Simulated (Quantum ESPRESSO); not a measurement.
# Carriers in Sr2SeS (invented, CuAu-ordered zincblende type), part 3 of 6

How do electrons and holes move in Sr2SeS (invented, CuAu-ordered zincblende type)? Find the band edges, their curvature and the transport coefficients against doping.

Quantum ESPRESSO 7.5; DFT LDA, scalar-relativistic, plane waves, GBRV ultrasoft pseudopotentials.

So far, gap on the ground-state mesh (eV): step 2 (a first look on a coarse mesh) 2.38; step 3 (relaxation) 2.60. The relaxed cell has a = 4.696, c = 6.644 Å (conventional setting).

## Step 4: Ground state

The self-consistent density of the unstrained cell, on which its band runs build.

The input, scf.in:

```
 &control
    calculation='scf',
    prefix='x',
    outdir='./tmp',
    pseudo_dir='./pseudo',
    tprnfor=.true.,
    tstress=.true.,
 /
 &system
    ibrav=0,
    nat=4,
    ntyp=3,
    ecutwfc=40.0,
    ecutrho=240.0,
    occupations='fixed',
    nbnd=18,
 /
 &electrons
    conv_thr=1.0d-12,
    mixing_beta=0.7,
    electron_maxstep=100,
 /
ATOMIC_SPECIES
 S      32.0600  S.upf
 Se     78.9710  Se.upf
 Sr     87.6200  Sr.upf
CELL_PARAMETERS angstrom
     4.695997704    0.000000000    0.000000000
     0.000000000    4.695997704    0.000000000
     0.000000000    0.000000000    6.643879119
ATOMIC_POSITIONS crystal
 S      0.000000000   0.000000000   0.000000000
 Se     0.500000000   0.500000000   0.500000000
 Sr     0.000000000   0.500000000   0.237916305
 Sr     0.500000000   0.000000000   0.762083695
K_POINTS automatic
 6 6 4 0 0 0
```

Launch:

```
$ OMP_NUM_THREADS=1 mpirun -n 4 pw.x -nk 4 -in scf.in > scf.out
```

The log of the run:

```text
[banner, memory and clock lines left out]
Program PWSCF v.7.5

     Message from routine setup:
     using ibrav=0 with symmetry is DISCOURAGED, use correct ibrav instead

     G-vector sticks info

     bravais-lattice index     =            0
     lattice parameter (alat)  =       8.8741  a.u.
     unit-cell volume          =     988.7217 (a.u.)^3
     number of atoms/cell      =            4
     number of atomic types    =            3
     number of electrons       =        32.00
     number of Kohn-Sham states=           18
     kinetic-energy cutoff     =      40.0000  Ry
     charge density cutoff     =     240.0000  Ry
     scf convergence threshold =      1.0E-12
     mixing beta               =       0.7000
     number of iterations used =            8  plain     mixing
     Exchange-correlation= SLA  PZ   NOGX NOGC
                           (   1   1   0   0   0   0   0)

     celldm(1)=   8.874150  celldm(2)=   0.000000  celldm(3)=   0.000000
     celldm(4)=   0.000000  celldm(5)=   0.000000  celldm(6)=   0.000000

     crystal axes: (cart. coord. in units of alat)
               a(1) = (   1.000000   0.000000   0.000000 )
               a(2) = (   0.000000   1.000000   0.000000 )
               a(3) = (   0.000000   0.000000   1.414796 )

     reciprocal axes: (cart. coord. in units 2 pi/alat)
               b(1) = (  1.000000  0.000000  0.000000 )
               b(2) = (  0.000000  1.000000  0.000000 )
               b(3) = (  0.000000  0.000000  0.706816 )

     PseudoPot. # 1 for S  read from file:
     ./pseudo/S.upf
     Pseudo is Ultrasoft + core correction, Zval =  6.0
     Using radial grid of  907 points,  6 beta functions with:
                l(1) =   0
                l(2) =   0
                l(3) =   1
                l(4) =   1
                l(5) =   2
                l(6) =   2
     Q(r) pseudized with  8 coefficients,  rinner =    1.300   1.300   1.300
                                                       1.300   1.300

     PseudoPot. # 2 for Se read from file:
     ./pseudo/Se.upf
     Pseudo is Ultrasoft + core correction, Zval =  6.0
     Using radial grid of  877 points,  6 beta functions with:
                l(1) =   0
                l(2) =   0
                l(3) =   1
                l(4) =   1
                l(5) =   2
                l(6) =   2
     Q(r) pseudized with  8 coefficients,  rinner =    1.300   1.300   1.300
                                                       1.300   1.300

     PseudoPot. # 3 for Sr read from file:
     ./pseudo/Sr.upf
     Pseudo is Ultrasoft + core correction, Zval = 10.0
     Using radial grid of  883 points,  6 beta functions with:
                l(1) =   0
                l(2) =   0
                l(3) =   1
                l(4) =   1
                l(5) =   2
                l(6) =   2
     Q(r) pseudized with  6 coefficients,  rinner =    1.400   1.400   1.400
                                                       1.400   1.400

     atomic species   valence    mass     pseudopotential
     S                 6.00    32.06000     S ( 1.00)
     Se                6.00    78.97100     Se( 1.00)
     Sr               10.00    87.62000     Sr( 1.00)

      8 Sym. Ops. (no inversion) found

   Cartesian axes

     site n.     atom                  positions (alat units)
         1        S      tau(   1) = (   0.0000000   0.0000000   0.0000000  )
         2        Se     tau(   2) = (   0.5000000   0.5000000   0.7073980  )
         3        Sr     tau(   3) = (   0.0000000   0.5000000   0.3366031  )
         4        Sr     tau(   4) = (   0.5000000   0.0000000   1.0781930  )

     number of k points=    30
                       cart. coord. in units 2pi/alat
        k(    1) = (   0.0000000   0.0000000   0.0000000), wk =   0.0138889
        k(    2) = (   0.0000000   0.0000000   0.1767039), wk =   0.0277778
        k(    3) = (   0.0000000   0.0000000  -0.3534078), wk =   0.0138889
        k(    4) = (   0.0000000   0.1666667   0.0000000), wk =   0.0555556
        k(    5) = (   0.0000000   0.1666667   0.1767039), wk =   0.1111111
        k(    6) = (   0.0000000   0.1666667  -0.3534078), wk =   0.0555556
        k(    7) = (   0.0000000   0.3333333   0.0000000), wk =   0.0555556
        k(    8) = (   0.0000000   0.3333333   0.1767039), wk =   0.1111111
        k(    9) = (   0.0000000   0.3333333  -0.3534078), wk =   0.0555556
        k(   10) = (   0.0000000  -0.5000000   0.0000000), wk =   0.0277778
        k(   11) = (   0.0000000  -0.5000000   0.1767039), wk =   0.0555556
        k(   12) = (   0.0000000  -0.5000000  -0.3534078), wk =   0.0277778
        k(   13) = (   0.1666667   0.1666667   0.0000000), wk =   0.0555556
        k(   14) = (   0.1666667   0.1666667   0.1767039), wk =   0.1111111
        k(   15) = (   0.1666667   0.1666667  -0.3534078), wk =   0.0555556
        k(   16) = (   0.1666667   0.3333333   0.0000000), wk =   0.1111111
[...]
k(   23) = (   0.3333333   0.3333333   0.1767039), wk =   0.1111111
        k(   24) = (   0.3333333   0.3333333  -0.3534078), wk =   0.0555556
        k(   25) = (   0.3333333  -0.5000000   0.0000000), wk =   0.0555556
        k(   26) = (   0.3333333  -0.5000000   0.1767039), wk =   0.1111111
        k(   27) = (   0.3333333  -0.5000000  -0.3534078), wk =   0.0555556
        k(   28) = (  -0.5000000  -0.5000000   0.0000000), wk =   0.0138889
        k(   29) = (  -0.5000000  -0.5000000   0.1767039), wk =   0.0277778
        k(   30) = (  -0.5000000  -0.5000000  -0.3534078), wk =   0.0138889

     Dense  grid:    61997 G-vectors     FFT dimensions: (  45,  45,  64)

     Smooth grid:    33807 G-vectors     FFT dimensions: (  36,  36,  54)

     Check: negative core charge=   -0.000003

     Initial potential from superposition of free atoms

     starting charge      31.9458, renormalised to      32.0000

     negative rho (up, down):  1.281E-01 0.000E+00
     Starting wfcs are   34 randomized atomic wfcs

     per-process dynamical memory:    54.6 Mb

     Self-consistent Calculation

     iteration #  1     ecut=    40.00 Ry     beta= 0.70
     Davidson diagonalization with overlap
     ethr =  1.00E-02,  avg # of iterations =  2.0

     negative rho (up, down):  1.301E-01 0.000E+00

     total energy              =    -208.03407898 Ry
     estimated scf accuracy    <       0.47337320 Ry

     iteration #  2     ecut=    40.00 Ry     beta= 0.70
     Davidson diagonalization with overlap
     ethr =  1.48E-03,  avg # of iterations =  3.0

     negative rho (up, down):  1.317E-01 0.000E+00

     total energy              =    -208.18459638 Ry
[...]
ethr =  1.02E-08,  avg # of iterations =  2.0

     negative rho (up, down):  1.322E-01 0.000E+00

     total energy              =    -208.22891843 Ry
     estimated scf accuracy    <       0.00000039 Ry

     iteration # 10     ecut=    40.00 Ry     beta= 0.70
     Davidson diagonalization with overlap
     ethr =  1.21E-09,  avg # of iterations =  3.7

     negative rho (up, down):  1.322E-01 0.000E+00

     total energy              =    -208.22891856 Ry
     estimated scf accuracy    <          6.5E-09 Ry

     iteration # 11     ecut=    40.00 Ry     beta= 0.70
     Davidson diagonalization with overlap
     ethr =  2.02E-11,  avg # of iterations =  7.5

     negative rho (up, down):  1.322E-01 0.000E+00

     total energy              =    -208.22891858 Ry
     estimated scf accuracy    <          1.7E-09 Ry

     iteration # 12     ecut=    40.00 Ry     beta= 0.70
     Davidson diagonalization with overlap
     ethr =  5.45E-12,  avg # of iterations =  2.6

     negative rho (up, down):  1.322E-01 0.000E+00

     total energy              =    -208.22891858 Ry
     estimated scf accuracy    <          1.9E-11 Ry

     iteration # 13     ecut=    40.00 Ry     beta= 0.70
     Davidson diagonalization with overlap
     ethr =  1.00E-13,  avg # of iterations =  9.9

     negative rho (up, down):  1.322E-01 0.000E+00

     total energy              =    -208.22891858 Ry
     estimated scf accuracy    <          2.7E-11 Ry

     iteration # 14     ecut=    40.00 Ry     beta= 0.70
     Davidson diagonalization with overlap
     ethr =  1.00E-13,  avg # of iterations =  2.4

     negative rho (up, down):  1.322E-01 0.000E+00

     total energy              =    -208.22891858 Ry
     estimated scf accuracy    <          2.6E-12 Ry

     iteration # 15     ecut=    40.00 Ry     beta= 0.70
     Davidson diagonalization with overlap
     ethr =  1.00E-13,  avg # of iterations =  1.0

     negative rho (up, down):  1.322E-01 0.000E+00

     End of self-consistent calculation

          k = 0.0000 0.0000 0.0000 (  4185 PWs)   bands (ev):

   -30.2651 -30.2568 -12.5615 -12.3903 -12.3903 -12.3351 -12.3295 -12.3295
    -7.4412  -6.8504   1.4895   2.3332   2.3332   2.3953   2.8832   2.8832
     5.4793   6.2517

          k = 0.0000 0.0000 0.1767 (  4209 PWs)   bands (ev):

   -30.2640 -30.2579 -12.5311 -12.3848 -12.3848 -12.3709 -12.3350 -12.3350
    -7.3794  -6.9040   1.5425   2.1390   2.3688   2.3688   2.8271   2.8271
     6.0715   6.4229

          k = 0.0000 0.0000-0.3534 (  4170 PWs)   bands (ev):

   -30.2621 -30.2598 -12.4613 -12.4460 -12.3777 -12.3777 -12.3421 -12.3421
    -7.2980  -6.9772   1.7164   1.7929   2.4152   2.4152   2.7607   2.7607
     6.8200   6.8952

          k = 0.0000 0.1667 0.0000 (  4210 PWs)   bands (ev):

   -30.2641 -30.2569 -12.5519 -12.4065 -12.3863 -12.3635 -12.3407 -12.3311
    -7.3818  -6.8432   1.6324   2.1443   2.3564   2.4346   2.6801   2.8664
     5.9392   6.3997

          k = 0.0000 0.1667 0.1767 (  4218 PWs)   bands (ev):

   -30.2631 -30.2579 -12.5306 -12.4148 -12.3820 -12.3818 -12.3389 -12.3357
    -7.3331  -6.8868   1.6603   2.0161   2.3810   2.4175   2.6653   2.8187
     6.3746   6.6841

          k = 0.0000 0.1667-0.3534 (  4200 PWs)   bands (ev):

   -30.2615 -30.2595 -12.4766 -12.4733 -12.3762 -12.3712 -12.3486 -12.3413
    -7.2719  -6.9427   1.7646   1.8093   2.4120   2.4162   2.6481   2.7650
     7.0737   7.1240

          k = 0.0000 0.3333 0.0000 (  4230 PWs)   bands (ev):

   -30.2616 -30.2574 -12.5334 -12.4512 -12.4091 -12.3773 -12.3592 -12.3356
    -7.2582  -6.8369   1.8741   1.9900   2.2858   2.4030   2.4714   2.8336
     6.5294   7.2037

          k = 0.0000 0.3333 0.1767 (  4225 PWs)   bands (ev):

   -30.2610 -30.2580 -12.5354 -12.4791 -12.3896 -12.3754 -12.3489 -12.3375
    -7.2406  -6.8554   1.8020   1.8975   2.4016   2.4035   2.5298   2.8034
     6.8600   7.3771

          k = 0.0000 0.3333-0.3534 (  4208 PWs)   bands (ev):

[...]
7.4247   7.7391

          k = 0.0000-0.5000 0.0000 (  4238 PWs)   bands (ev):

[...]
7.0649   7.5139

          k = 0.0000-0.5000 0.1767 (  4220 PWs)   bands (ev):

[...]
7.2929   7.7056

          k = 0.0000-0.5000-0.3534 (  4240 PWs)   bands (ev):

[...]
7.6862   7.8986

          k = 0.1667 0.1667 0.0000 (  4223 PWs)   bands (ev):

[...]
6.1618   6.6362

          k = 0.1667 0.1667 0.1767 (  4219 PWs)   bands (ev):

[...]
k = 0.1667 0.1667-0.3534 (  4204 PWs)   bands (ev):

[...]
k = 0.1667 0.3333 0.0000 (  4234 PWs)   bands (ev):

[...]
k = 0.1667 0.3333 0.1767 (  4227 PWs)   bands (ev):

[...]
k = 0.1667 0.3333-0.3534 (  4220 PWs)   bands (ev):

[...]
k = 0.1667-0.5000 0.0000 (  4226 PWs)   bands (ev):

[...]
k = 0.1667-0.5000 0.1767 (  4214 PWs)   bands (ev):

[...]
k = 0.1667-0.5000-0.3534 (  4236 PWs)   bands (ev):

[...]
k = 0.3333 0.3333 0.0000 (  4234 PWs)   bands (ev):

[...]
k = 0.3333 0.3333 0.1767 (  4225 PWs)   bands (ev):

[...]
6.4355   6.7793

          k = 0.3333 0.3333-0.3534 (  4234 PWs)   bands (ev):

[...]
6.7219   7.0057

          k = 0.3333-0.5000 0.0000 (  4234 PWs)   bands (ev):

[...]
6.2311   6.4428

          k = 0.3333-0.5000 0.1767 (  4240 PWs)   bands (ev):

[...]
6.3568   6.5814

          k = 0.3333-0.5000-0.3534 (  4228 PWs)   bands (ev):

   -30.2575 -30.2575 -12.5359 -12.5335 -12.4270 -12.3881 -12.3768 -12.3641
    -7.1128  -6.7375   1.9103   2.0326   2.1473   2.3416   2.6987   2.7768
     6.4945   6.7397

          k =-0.5000-0.5000 0.0000 (  4200 PWs)   bands (ev):

   -30.2570 -30.2570 -12.5689 -12.5558 -12.4023 -12.3847 -12.3847 -12.3642
    -7.0870  -6.7042   1.4863   1.4863   2.7635   2.8185   2.8185   2.8586
     6.1230   6.3019

          k =-0.5000-0.5000 0.1767 (  4256 PWs)   bands (ev):

   -30.2570 -30.2570 -12.5554 -12.5481 -12.4166 -12.3851 -12.3851 -12.3723
    -7.0864  -6.7038   1.6484   1.6484   2.6011   2.6011   2.7559   2.8554
     6.1735   6.3639

          k =-0.5000-0.5000-0.3534 (  4296 PWs)   bands (ev):

   -30.2570 -30.2570 -12.5397 -12.5383 -12.4344 -12.3855 -12.3855 -12.3813
    -7.0859  -6.7035   1.9734   1.9734   2.2221   2.2221   2.7485   2.8521
     6.2258   6.4282

     highest occupied, lowest unoccupied level (ev):     2.8832    5.4793

!    total energy              =    -208.22891858 Ry
     estimated scf accuracy    <          4.8E-13 Ry

     The total energy is the sum of the following terms:
     one-electron contribution =     -55.98442192 Ry
     hartree contribution      =      36.62842720 Ry
     xc contribution           =     -74.28588402 Ry
     ewald contribution        =    -114.58703984 Ry

     convergence has been achieved in  15 iterations

     negative rho (up, down):  1.322E-01 0.000E+00

     Forces acting on atoms (cartesian axes, Ry/au):

     atom    1 type  1   force =     0.00000000    0.00000000    0.00000000
     atom    2 type  2   force =     0.00000000    0.00000000    0.00000000
     atom    3 type  3   force =     0.00000000    0.00000000   -0.00000427
     atom    4 type  3   force =     0.00000000    0.00000000    0.00000427

     Total force =     0.000006     Total SCF correction =     0.000000

     Computing stress (Cartesian axis) and pressure

     negative rho (up, down):  1.322E-01 0.000E+00
          total   stress  (Ry/bohr**3)                   (kbar)     P=       -0.15
  -0.00000074  -0.00000000   0.00000000           -0.11       -0.00        0.00
  -0.00000000  -0.00000074   0.00000000           -0.00       -0.11        0.00
   0.00000000   0.00000000  -0.00000164            0.00        0.00       -0.24

     XML data file, charge density, pseudopotentials, collected wavefunctions
```

The job ended after 28 s (4 MPI ranks of Arm Neoverse V1, shared host; peak memory 0.14 GiB; 1.9 min of CPU time).

At this level the gap is 2.60 eV on the k-mesh of the self-consistent run, which can miss the band edges.

(Continued in part 4 of 6.)

[Launcher and loader lines and one remark on files are left out of these logs.]

[Logs are printed without paths, hosts, clocks, repeated set-up lines and the standing remarks that a program may print on its own settings, such as how far it seeks lower states.]

[Hosts, paths, dates, database ids (printed as entryN), source tags and the programs' standing remarks are cut or masked in the printed files.]
